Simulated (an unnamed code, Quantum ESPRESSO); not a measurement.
# 1T-TiSSe, 1 layer in a field-effect set-up, part 2 of 7

How rigid are the bands of 1T-TiSSe, 1 layer under field-effect doping?

Quantum ESPRESSO 7.5; plane-wave DFT, PBE, GBRV ultrasoft pseudopotentials; geometry by the unnamed code with PAW datasets.

So far: The starting structure; Relaxation with the unnamed code.

## 3. Ground state: neutral sheet, no gate

The neutral sheet is the reference for densities and bands.

Level of this step: plane-wave DFT, PBE, GBRV ultrasoft pseudopotentials (Quantum ESPRESSO 7.5).

Input file g0.in:

```
&control
  prefix = 'g0'
  outdir = './out'
  pseudo_dir = './pseudo'
  calculation = 'scf'
  tprnfor = .true.
  tefield = .true.
  dipfield = .true.
/
&system
  ibrav = 0
  nat = 3
  ntyp = 3
  ecutwfc = 40
  ecutrho = 200
  occupations = 'smearing'
  smearing = 'fd'
  degauss = 0.004
  edir = 3
  emaxpos = 0.217659
  eopreg = 0.01
  eamp = 0.0
  nbnd = 18
/
&electrons
  conv_thr = 1e-07
  mixing_beta = 0.4
  electron_maxstep = 120
  mixing_mode = 'local-TF'
/
ATOMIC_SPECIES
  Se  78.9710  se_pbe_v1.uspp.F.UPF
  Ti  47.8670  ti_pbe_v1.4.uspp.F.UPF
  S   32.0600  s_pbe_v1.4.uspp.F.UPF
CELL_PARAMETERS angstrom
  3.47705468237144 -0.00000000000000 0.00000000000000
  -1.73852734118572 3.01121768528130 -0.00000000000000
  0.00000000000000 -0.00000000000000 25.25481145020000
ATOMIC_POSITIONS crystal
  Se  0.666666666667 0.333333333333 0.441045863141
  Ti  0.000000000000 -0.000000000000 0.505372885643
  S   0.333333333333 0.666666666667 0.558298424616
K_POINTS automatic
  12 12 1 0 0 0
```

Launch:

```sh
$ OMP_NUM_THREADS=1 mpirun -n 4 pw.x -nk 4 -in g0.in > g0.out
```

The program printed:

```text
Program PWSCF v.7.5 starts
[citation notice left out]

     Parallel version (MPI & OpenMP), running on       4 processor cores
     Number of MPI processes:                 4
     Threads/MPI process:                     1

     MPI processes distributed on     1 nodes
[...]
Current dimensions of program PWSCF are:
     Max number of different atomic species (ntypx) = 10
     Max number of k-points (npk) =  40000
     Max angular momentum in pseudopotentials (lmaxx) =  4
     Presently no symmetry can be used with electric field

     K-points division:     npool     =       4
     Subspace diagonalization in iterative solution of the eigenvalue problem:
     a serial algorithm will be used

     G-vector sticks info
     --------------------
     sticks:   dense  smooth     PW     G-vecs:    dense   smooth      PW
     Sum         595     475    163                85313    60967   11673

     Using Slab Decomposition

     bravais-lattice index     =            0
     lattice parameter (alat)  =       6.5707  a.u.
     unit-cell volume          =    1784.4090 (a.u.)^3
     number of atoms/cell      =            3
     number of atomic types    =            3
     number of electrons       =        24.00
     number of Kohn-Sham states=           18
     kinetic-energy cutoff     =      40.0000  Ry
     charge density cutoff     =     200.0000  Ry
     scf convergence threshold =      1.0E-07
     mixing beta               =       0.4000
     number of iterations used =            8  local-TF  mixing
     Exchange-correlation=  SLA  PW   PBX  PBC
                           (   1   4   3   4   0   0   0)

     celldm(1)=   6.570681  celldm(2)=   0.000000  celldm(3)=   0.000000
     celldm(4)=   0.000000  celldm(5)=   0.000000  celldm(6)=   0.000000

     crystal axes: (cart. coord. in units of alat)
               a(1) = (   1.000000  -0.000000   0.000000 )
               a(2) = (  -0.500000   0.866025  -0.000000 )
               a(3) = (   0.000000  -0.000000   7.263277 )

     reciprocal axes: (cart. coord. in units 2 pi/alat)
               b(1) = (  1.000000  0.577350  0.000000 )
               b(2) = (  0.000000  1.154701  0.000000 )
               b(3) = (  0.000000  0.000000  0.137679 )

     PseudoPot. # 1 for Se read from file:
     ./pseudo/se_pbe_v1.uspp.F.UPF
     Pseudo is Ultrasoft + core correction, Zval =  6.0
     Generated by new atomic code, or converted to UPF format
     Using radial grid of  877 points,  6 beta functions with:
                l(1) =   0
                l(2) =   0
                l(3) =   1
                l(4) =   1
                l(5) =   2
                l(6) =   2
     Q(r) pseudized with  8 coefficients,  rinner =    1.300   1.300   1.300
                                                       1.300   1.300

     PseudoPot. # 2 for Ti read from file:
     ./pseudo/ti_pbe_v1.4.uspp.F.UPF
     Pseudo is Ultrasoft + core correction, Zval = 12.0
     Generated by new atomic code, or converted to UPF format
     Using radial grid of  851 points,  6 beta functions with:
                l(1) =   0
                l(2) =   0
                l(3) =   1
                l(4) =   1
                l(5) =   2
                l(6) =   2
     Q(r) pseudized with  6 coefficients,  rinner =    1.000   1.000   1.000
                                                       1.000   1.000

     PseudoPot. # 3 for S  read from file:
     ./pseudo/s_pbe_v1.4.uspp.F.UPF
     Pseudo is Ultrasoft + core correction, Zval =  6.0
     Generated by new atomic code, or converted to UPF format
     Using radial grid of  907 points,  6 beta functions with:
                l(1) =   0
                l(2) =   0
                l(3) =   1
                l(4) =   1
                l(5) =   2
                l(6) =   2
     Q(r) pseudized with  8 coefficients,  rinner =    1.300   1.300   1.300
                                                       1.300   1.300

     atomic species   valence    mass     pseudopotential
     Se                6.00    78.97100     Se( 1.00)
     Ti               12.00    47.86700     Ti( 1.00)
     S                 6.00    32.06000     S ( 1.00)

     No symmetry found

   Cartesian axes

     site n.     atom                  positions (alat units)
         1        Se     tau(   1) = (   0.5000000   0.2886751   3.2034383  )
         2        Ti     tau(   2) = (   0.0000000  -0.0000000   3.6706633  )
         3        S      tau(   3) = (  -0.0000000   0.5773503   4.0550761  )

     number of k points=    74  Fermi-Dirac smearing, width (Ry)=  0.0040
                       cart. coord. in units 2pi/alat
        k(    1) = (   0.0000000   0.0000000   0.0000000), wk =   0.0138889
        k(    2) = (   0.0000000   0.0962250   0.0000000), wk =   0.0277778
        k(    3) = (   0.0000000   0.1924501   0.0000000), wk =   0.0277778
        k(    4) = (   0.0000000   0.2886751   0.0000000), wk =   0.0277778
        k(    5) = (   0.0000000   0.3849002   0.0000000), wk =   0.0277778
        k(    6) = (   0.0000000   0.4811252   0.0000000), wk =   0.0277778
        k(    7) = (   0.0000000  -0.5773503   0.0000000), wk =   0.0138889
        k(    8) = (   0.0833333   0.0481125   0.0000000), wk =   0.0277778
        k(    9) = (   0.0833333   0.1443376   0.0000000), wk =   0.0277778
        k(   10) = (   0.0833333   0.2405626   0.0000000), wk =   0.0277778
[...]
k(   74) = (  -0.5000000  -0.8660254   0.0000000), wk =   0.0138889

     Dense  grid:    85313 G-vectors     FFT dimensions: (  30,  30, 216)

     Smooth grid:    60967 G-vectors     FFT dimensions: (  27,  27, 200)

     Initial potential from superposition of free atoms

     starting charge      22.9998, renormalised to      24.0000

     negative rho (up, down):  5.229E-03 0.000E+00

     Adding external electric field

     Computed dipole along edir(3) :
        Dipole                0.1418 Ry au,          0.3605 Debye
        Dipole field          0.0010 Ry au,

        Potential amp.       -0.0944 Ry
        Total length         47.2474 bohr

     Starting wfcs are   18 randomized atomic wfcs

     Self-consistent Calculation

     iteration #  1     ecut=    40.00 Ry     beta= 0.40
     Davidson diagonalization with overlap
     ethr =  1.00E-02,  avg # of iterations =  4.6

[...]
total energy              =    -187.22035451 Ry
     estimated scf accuracy    <       0.00146510 Ry

     iteration # 10     ecut=    40.00 Ry     beta= 0.40
[...]
negative rho (up, down):  4.706E-03 0.000E+00

[...]
Dipole               -0.0851 Ry au,         -0.2162 Debye
[...]
total energy              =    -187.22005101 Ry
     estimated scf accuracy    <       0.00135386 Ry

     iteration # 11     ecut=    40.00 Ry     beta= 0.40
[...]
negative rho (up, down):  6.035E-03 0.000E+00

[...]
Dipole               -0.0332 Ry au,         -0.0843 Debye
[...]
total energy              =    -187.22006049 Ry
     estimated scf accuracy    <       0.00035208 Ry

     iteration # 12     ecut=    40.00 Ry     beta= 0.40
[...]
negative rho (up, down):  6.288E-03 0.000E+00

[...]
Dipole               -0.0211 Ry au,         -0.0537 Debye
[...]
total energy              =    -187.22007991 Ry
     estimated scf accuracy    <       0.00018274 Ry

     iteration # 13     ecut=    40.00 Ry     beta= 0.40
[...]
negative rho (up, down):  5.719E-03 0.000E+00

[...]
Dipole               -0.0146 Ry au,         -0.0371 Debye
[...]
total energy              =    -187.22007250 Ry
     estimated scf accuracy    <       0.00003749 Ry

     iteration # 14     ecut=    40.00 Ry     beta= 0.40
[...]
negative rho (up, down):  5.544E-03 0.000E+00

[...]
Dipole               -0.0085 Ry au,         -0.0216 Debye
[...]
total energy              =    -187.22006602 Ry
     estimated scf accuracy    <       0.00001790 Ry

     iteration # 15     ecut=    40.00 Ry     beta= 0.40
[...]
negative rho (up, down):  5.416E-03 0.000E+00

[...]
Dipole               -0.0085 Ry au,         -0.0216 Debye
[...]
total energy              =    -187.22006590 Ry
     estimated scf accuracy    <       0.00000498 Ry

     iteration # 16     ecut=    40.00 Ry     beta= 0.40
[...]
negative rho (up, down):  5.197E-03 0.000E+00

[...]
Dipole               -0.0079 Ry au,         -0.0200 Debye
[...]
total energy              =    -187.22006608 Ry
     estimated scf accuracy    <       0.00000232 Ry

     iteration # 17     ecut=    40.00 Ry     beta= 0.40
[...]
negative rho (up, down):  5.176E-03 0.000E+00

[...]
Dipole               -0.0079 Ry au,         -0.0200 Debye
[...]
total energy              =    -187.22006619 Ry
     estimated scf accuracy    <       0.00000113 Ry

     iteration # 18     ecut=    40.00 Ry     beta= 0.40
[...]
negative rho (up, down):  5.227E-03 0.000E+00

[...]
Dipole               -0.0074 Ry au,         -0.0189 Debye
[...]
total energy              =    -187.22006606 Ry
     estimated scf accuracy    <       0.00000071 Ry

     iteration # 19     ecut=    40.00 Ry     beta= 0.40
[...]
negative rho (up, down):  5.220E-03 0.000E+00

[...]
Dipole               -0.0074 Ry au,         -0.0188 Debye
[...]
total energy              =    -187.22006613 Ry
     estimated scf accuracy    <       0.00000011 Ry

     iteration # 20     ecut=    40.00 Ry     beta= 0.40
[...]
negative rho (up, down):  5.216E-03 0.000E+00

[...]
Dipole               -0.0071 Ry au,         -0.0181 Debye
[...]
End of self-consistent calculation

          k = 0.0000 0.0000 0.0000 (  7729 PWs)   bands (ev):

   -60.0770 -36.2983 -36.2773 -36.2773 -16.0465 -14.9859  -6.9867  -5.0984
    -5.0984  -3.9202  -2.0504  -2.0504  -1.9692  -1.9692  -1.3820   1.1366
     1.1366   2.1681

          k = 0.0000 0.0962 0.0000 (  7697 PWs)   bands (ev):

   -60.0764 -36.2969 -36.2844 -36.2789 -15.9702 -14.9557  -6.8977  -5.3571
    -5.0785  -3.7282  -2.8440  -2.5375  -1.7927  -1.5062  -1.1684   0.7922
     1.0630   2.3090

          k = 0.0000 0.1925 0.0000 (  7663 PWs)   bands (ev):

   -60.0747 -36.3040 -36.2927 -36.2833 -15.7523 -14.8715  -6.6464  -5.8257
    -5.0358  -4.0391  -3.4414  -2.9957  -1.8762  -1.1353  -0.9463   0.3380
     0.9320   2.6778

          k = 0.0000 0.2887 0.0000 (  7623 PWs)   bands (ev):

   -60.0724 -36.3302 -36.2893 -36.2875 -15.4277 -14.7513  -6.3809  -6.1956
    -5.1330  -5.0128  -3.5333  -3.3176  -2.0512  -0.9702  -0.8442   0.3496
     0.8876   3.2246

          k = 0.0000 0.3849 0.0000 (  7592 PWs)   bands (ev):

   -60.0701 -36.3564 -36.2954 -36.2822 -15.0640 -14.6222  -6.8048  -6.2012
    -5.5771  -5.0405  -3.9041  -3.4788  -2.2121  -0.9642  -0.7468   0.7187
     0.9406   3.5939

          k = 0.0000 0.4811 0.0000 (  7576 PWs)   bands (ev):

   -60.0684 -36.3754 -36.2997 -36.2783 -14.7715 -14.5124  -7.3420  -6.4419
    -5.3145  -5.0931  -4.2503  -3.5272  -2.3115  -1.0015  -0.6828   1.0070
     1.1075   3.4908

[...]
the Fermi energy is    -2.3903 ev

!    total energy              =    -187.22006610 Ry
     estimated scf accuracy    <       0.00000005 Ry
     smearing contrib. (-TS)   =      -0.00042495 Ry
     internal energy E=F+TS    =    -187.21964115 Ry

     The total energy is F=E-TS. E is the sum of the following terms:
     one-electron contribution =   -1137.39028103 Ry
     hartree contribution      =     567.78523532 Ry
     xc contribution           =     -56.16234184 Ry
     ewald contribution        =     438.54774605 Ry
     electric field correction =       0.00000036 Ry

     convergence has been achieved in  20 iterations

     negative rho (up, down):  5.216E-03 0.000E+00

     Forces acting on atoms (cartesian axes, Ry/au):

     atom    1 type  1   force =     0.00000002    0.00000011   -0.00022364
     atom    2 type  2   force =    -0.00000001   -0.00000033    0.00022863
     atom    3 type  3   force =    -0.00000002    0.00000022   -0.00000499

     Total force =     0.000320     Total SCF correction =     0.000901
     SCF correction compared to forces is large: reduce conv_thr to get better values

[...]
=------------------------------------------------------------------------------=
   JOB DONE.
=------------------------------------------------------------------------------=
[key lines of the parts left out:]
Dipole field         -0.0001 Ry au,
```

Hardware: 4 MPI ranks of Arm Neoverse V2, shared host.

This step gave:

- free energy: -2547.2588 eV
- energy at zero smearing: -2547.2559 eV
- Fermi energy: -2.390 eV
- dipole along the normal: -0.003768 e·Å
- valence top, on the run's zero: -2.050 eV
- conduction bottom, on the run's zero: -2.348 eV

By band count these two levels touch or overlap: there is no gap, and they are no band edges.

The run needed 20 iterations to bring the estimated error under 1e-07 Ry.

## 4. Valence density

The density shows how far the electrons spill into the vacuum.

Input file g0.rho.in:

```
&inputpp
  prefix = 'g0'
  outdir = './out'
  filplot = 'g0.rho.dat'
  plot_num = 0
/
```

Launch:

```sh
$ OMP_NUM_THREADS=1 mpirun -n 4 pp.x -in g0.rho.in > g0.rho.out
```

The program printed:

```text
[banner, memory and clock lines left out]
Program POST-PROC v.7.5 starts

          URL

     ./out/g0.save/

     IMPORTANT: XC functional enforced from input :
     Exchange-correlation= PBE
                           (   1   4   3   4   0   0   0)
     Any further DFT definition will be discarded
     Please, verify this is what you really want

     negative rho (up, down):  5.216E-03 0.000E+00

     Adding external electric field

     Computed dipole along edir(3) :
        Dipole               -0.0071 Ry au,         -0.0181 Debye
        Dipole field         -0.0001 Ry au,

        Potential amp.        0.0048 Ry
        Total length         47.2474 bohr

     Calling punch_plot, plot_num =   0
     Writing data to file  g0.rho.dat
     Message from routine chdens:
     namelist plot not found or invalid, exiting
```

Numbers from this step:

* electrons by integration: 24.00 e

Mean over planes. The valence density, planar mean by z:

z (Å), valence density, planar mean (e/Å³) and a bar:
```
      7.5       0.00 
      8.0       0.00 
      8.5       0.00 
      9.0       0.00 
      9.5       0.02 #
     10.0       0.08 ##
     10.5       0.24 #######
     11.0       0.33 ##########
     11.5       0.34 ##########
     12.0       0.35 ##########
     12.5       0.95 ############################
     13.0       1.00 ##############################
     13.5       0.46 ##############
     14.0       0.40 ############
     14.5       0.33 ##########
     15.0       0.13 ####
     15.5       0.03 #
     16.0       0.01 
     16.5       0.00 
     17.0       0.00 
     17.5       0.00
```

Valence density in the ca plane at fractional y = 0.333, with atoms of Se within 0.2 Å of it. It is the smooth field of the valence electrons, not physical close to the nuclei.

Ten steps, logarithmic in the rise over the least value, from '0' (0.0 e/Å³) to '9' (1.7 e/Å³), each cell a mean:
```
00000000000000012467877655555442100000000000
00000000000000013578778754443321100000000000
00000000000000024687978754333221000000000000
00000000000000024687878754333321000000000000
00000000000000013578887654444432100000000000
00000000000000012356776555566543100000000000
00000000000000001234555566677654210000000000
00000000000000001234445566777764210000000000
00000000000000001345665555666653210000000000
```
Columns run along c (16.0 Å, from fractional 0.16 to 0.79 of the cell), rows up along a (3.5 Å). Atoms in or near the plane, at fractional coordinates: Se at (0.44, 0.67).

## 5. Electrostatic potential

The neutral sheet's potential is written as the reference.

Input file g0.pot.in:

```
&inputpp
  prefix = 'g0'
  outdir = './out'
  filplot = 'g0.pot.dat'
  plot_num = 11
/
```

Launch:

```sh
$ OMP_NUM_THREADS=1 mpirun -n 4 pp.x -in g0.pot.in > g0.pot.out
```

(Part 2 of 7 ends here.)

[Logs are printed without paths, hosts, clocks, repeated set-up lines and the standing remarks that a program may print on its own settings, such as how far it seeks lower states.]

[Hosts, paths, dates, database ids (printed as entryN), source tags and the programs' standing remarks are cut or masked in the printed files.]

[Maps of the electrostatic potential energy from the unnamed code leave out the sawtooth potential of an applied field or a dipole correction, so their vacuum need not be flat; planar profiles and work functions include it.]
